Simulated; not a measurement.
Computed results, one entry a study.

## Work function of Fe(110): what the settings cost and change

The cell holds 7 atoms: 7 Fe. Its edges and angles: a = 2.485 Å, b = 2.485 Å, c = 30.176 Å, α = 90.0°, β = 90.0°, γ = 70.5°. Vacuum lies along c.

- method: plane-wave DFT, PBE, built-in PAW
- program: unnamed code
- settings of one run: metal Fe, face 110, setting cutoff 200 eV, starting moments 2.5 2.5 2.5 2.5 2.5 2.5 2.5 μB
- cost: 13 runs, 60 min in all on 4 threads of Arm Neoverse N1, shared host (the runs of this entry)
- notes: The program’s warnings: cutoff below recommended, vacuum density over bound and xc potential rough in thin density. Against the finest mesh, 26 points along a, the coarser ones are off by +0.06 (3), +0.06 (6) and +0.00 (11) eV. The program marks the value as in doubt in “cutoff 200 eV”. The ladder’s slabs use the tabulated experimental lattice constant (two decimals; a low-temperature value for the alkali metals).
- work function, cutoff 200 eV: 5.539 eV
- work function, cutoff 420 eV: 4.738 eV
- work function, cutoff 600 eV: 4.738 eV
- work function, methfessel_paxton smearing 0.2 eV: 4.737 eV

The run at the highest cutoff gives 4.74 eV, and the settings tried spread the value from 4.74 to 5.54 eV. Against 600 eV, a cutoff of 200 eV is off by +0.802 eV.

[Hosts, paths, dates, database ids (printed as entryN), source tags and the programs' standing remarks are cut or masked in the printed files.]

[Maps of the electrostatic potential energy from the program leave out the sawtooth potential of an applied field or a dipole correction, so their vacuum need not be flat; planar profiles and work functions include it.]
